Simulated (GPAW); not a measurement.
# 1T-TiSe2 monolayer: work function by functional and basis, part 2 of 2

Wanted: work functions and dipole of 1T-TiSe2 monolayer, with the cost of each level.

GPAW 26.7.0; GPAW, PAW setups; layer in a repeated cell with vacuum, relaxation of atoms and in-plane cell (the session's first sound run).

So far, upper work function (eV): step 3 (plane waves, PBE) 5.38; step 6 (LDA) 5.67; step 7 (GPAW, PAW setups) 5.68; step 8 (revPBE) 5.28; step 9 (mode fd, grid spacing 0.18 Å, PBE, GPAW) 5.38.

## 10. Atomic orbitals: mode = "lcao"

Atom-centred orbitals end a few angstrom from the surface, which tests how much the density's tail matters.

The input, run.py:

```python
import json
import numpy as np
from ase import Atoms
from gpaw import GPAW

slab = Atoms(
    ['Se', 'Ti', 'Se'],
    positions=[
        [1.76850, 1.02105, 8.00000],
        [0.00000, -0.00000, 9.55168],
        [-0.00000, 2.04209, 11.10336]],
    cell=[[3.53701, -0.0, 0.0], [-1.7685, 3.06314, 0.0], [0.0, 0.0, 19.1034]],
    pbc=[True, True, False])

slab.calc = GPAW(mode='lcao', basis='dzp', h=0.18, xc='PBE', kpts={'size': (9, 9, 1), 'gamma': True},
                 occupations={'name': 'fermi-dirac', 'width': 0.05}, nbands='120%',
                 convergence={'density': 1e-05}, maxiter=200,
                 poissonsolver={'dipolelayer': 'xy'},
                 symmetry={'tolerance': 1e-3}, txt='slab.txt')
result = {}
energy = slab.get_potential_energy()
fermi = slab.calc.get_fermi_level()
v = slab.calc.get_electrostatic_potential().mean((0, 1)) - fermi
n = slab.calc.get_pseudo_density().mean((0, 1))
L = slab.cell[2, 2]
z = np.arange(len(v)) * L / len(v)
low, high = slab.positions[:, 2].min(), slab.positions[:, 2].max()
below, above = np.interp([low - 5.8, high + 5.8], z, v)
slopes = [np.interp(x, z, np.gradient(v, z)) for x in (low - 5.8, high + 5.8)]
eps = np.array([[slab.calc.get_eigenvalues(k, s) for k in range(len(slab.calc.get_ibz_k_points()))]
                for s in range(slab.calc.get_number_of_spins())]) - fermi
top, bottom = eps[eps < 0].max(), eps[eps > 0].min()
dipole = slab.get_dipole_moment()[2]
print(f'energy {energy:.4f} eV, Fermi level {fermi:.4f} eV, dipole {dipole:.5f} e A')
print(f'potential 5.8 A off the faces, from the Fermi level: lower {below:.4f} eV, upper {above:.4f} eV')
print(f'slope of the potential there: lower {slopes[0]:.5f}, upper {slopes[1]:.5f} eV/A')
print(f'nearest levels on the mesh: {top:.4f} and {bottom:.4f} eV')
print('magnetic moment', round(slab.get_magnetic_moment(), 3))
result.update(energy=energy, fermi=fermi, dipole=dipole, below=below, above=above, slopes=slopes, edges=[top, bottom],
              z=z.tolist(), v=v.tolist(), n=n.tolist(), positions=slab.positions.tolist(),
              forces=slab.get_forces(apply_constraint=False).tolist(), moments=slab.get_magnetic_moments().tolist())
json.dump(result, open('result.json', 'w'))
```

The run is started by

```console
> OMP_NUM_THREADS=1 OPENBLAS_NUM_THREADS=1 python run.py
```

Elapsed: 35 s, on 1 thread of Arm Neoverse V2, shared host; peak memory 0.24 GiB.

Numbers from this step:

| Item | Value |
| --- | --- |
| levels nearest the Fermi level on the mesh | -0.1920, 0.03699 eV from the Fermi level |
| upper work function | 5.331 eV |
| lower work function | 5.324 eV |

The electrostatic potential energy of an electron (without an applied field's), less the Fermi level, planar mean by z:

| z (Å) | electrostatic potential energy of an electron (without an applied field's), less the Fermi level, planar mean (eV) |
| --- | --- |
| 0 | 5.33 |
| 1 | 5.32 |
| 2 | 5.32 |
| 3 | 5.32 |
| 4 | 5.32 |
| 5 | 5.32 |
| 6 | 5.25 |
| 7 | 3.05 |
| 8 | -17.0 |
| 9 | -6.04 |
| 10 | -7.51 |
| 11 | -16.4 |
| 12 | 2.19 |
| 13 | 5.22 |
| 14 | 5.33 |
| 15 | 5.33 |
| 16 | 5.33 |
| 17 | 5.33 |
| 18 | 5.33 |
| 19 | 5.33 |

The upper face's work function is 5.331 eV, against 5.383 eV in the first plane-wave PBE run at this geometry.

## 11. Cost and result by level

Times are for 1 thread of Arm Neoverse V2, shared host. The runs compared:

| no. | run | upper work function (eV) | lower work function (eV) | time | memory (GiB) |
| --- | --- | --- | --- | --- | --- |
| 1 | pw | 5.383 | 5.376 | 18 s | 0.19 |
| 2 | optPBE vdW | 5.572 | 5.565 | 28 s | 0.34 |
| 3 | RPBE | 5.275 | 5.268 | 18 s | 0.19 |
| 4 | LDA | 5.671 | 5.664 | 17 s | 0.18 |
| 5 | vdW DF2 | 5.681 | 5.674 | 29 s | 0.34 |
| 6 | revPBE | 5.279 | 5.272 | 18 s | 0.19 |
| 7 | fd | 5.384 | 5.377 | 42 s | 0.34 |
| 8 | lcao | 5.331 | 5.324 | 35 s | 0.24 |

## 12. Side by side

Results and costs are gathered.

This step: comparison of work functions, dipole and cost (GPAW 26.7.0).

Ladder, by row:

| step | code | work function, upper (eV) | work function, lower (eV) | dipole (e Å) | wall time (s) | peak memory (GiB) | threads |
| --- | --- | --- | --- | --- | --- | --- | --- |
| pw | GPAW | 5.383 | 5.376 | -2.76e-4 | 17.83 | 0.19 | 1 |
| optPBE-vdW | GPAW | 5.572 | 5.565 | -2.76e-4 | 28.43 | 0.34 | 1 |
| RPBE | GPAW | 5.275 | 5.268 | -2.76e-4 | 17.93 | 0.19 | 1 |
| LDA | GPAW | 5.671 | 5.664 | -2.74e-4 | 16.97 | 0.18 | 1 |
| vdW-DF2 | GPAW | 5.681 | 5.674 | -2.76e-4 | 28.65 | 0.34 | 1 |
| revPBE | GPAW | 5.279 | 5.272 | -2.76e-4 | 17.82 | 0.19 | 1 |
| fd | GPAW | 5.384 | 5.377 | -4.17e-4 | 41.57 | 0.34 | 1 |
| lcao | GPAW | 5.331 | 5.324 | -4.17e-4 | 35.34 | 0.24 | 1 |

## 13. A changed run

One more run, with changed settings.

This step: GPAW, PAW setups; slab in vacuum (GPAW 26.7.0).

run.py, as its differences from that of step 10:

```diff
@@ -3,3 +3,3 @@
 from ase import Atoms
-from gpaw import GPAW
+from gpaw import GPAW, PW
 
@@ -12,7 +12,7 @@
     cell=[[3.53701, -0.0, 0.0], [-1.7685, 3.06314, 0.0], [0.0, 0.0, 19.1034]],
-    pbc=[True, True, False])
+    pbc=[True, True, True])
 
-slab.calc = GPAW(mode='lcao', basis='dzp', h=0.18, xc='PBE', kpts={'size': (9, 9, 1), 'gamma': True},
-                 occupations={'name': 'fermi-dirac', 'width': 0.05}, nbands='120%',
-                 convergence={'density': 1e-05}, maxiter=200,
+slab.calc = GPAW(mode=PW(400), xc='PBE', kpts={'size': (9, 9, 1), 'gamma': True},
+                 occupations={'name': 'fermi-dirac', 'width': 0.05}, nbands='160%',
+                 convergence={'density': 1e-05}, maxiter=75,
                  poissonsolver={'dipolelayer': 'xy'},
```

It took 0.76 s on 1 thread; peak memory 0.13 GiB.

The input was rejected at the start.

The fault put into the input: a dipole layer in a cell that repeats along the normal (pbc_z = true).

## 14. What came out

```yaml
work_function_upper_and_lower_face: 5.383 and 5.376 eV
dipole_along_the_normal: -2.8e-4 e Å, near the numerical noise
```

In words: With plane waves and PBE the work function is 5.38 eV on the upper face and 5.38 eV on the lower. Over the sound runs of the table the upper face's work function spans 5.275 (RPBE) to 5.681 eV (vdW-DF2). The small printed dipole stands for a step of 4.6 meV from the lower to the upper face, and the probes find 7.1 meV; values this small are near the numerical noise of both. The runs had no spin polarisation, so a magnetic state, which thin layers of d-metal atoms can have, wasn't tested. The layer's cell and atoms come from the relaxation; spin-orbit coupling and temperature are left out.

[Logs are printed without paths, hosts, clocks, repeated set-up lines and the standing remarks that a program may print on its own settings, such as how far it seeks lower states.]

[Hosts, paths, dates, database ids (printed as entryN), source tags and the programs' standing remarks are cut or masked in the printed files.]
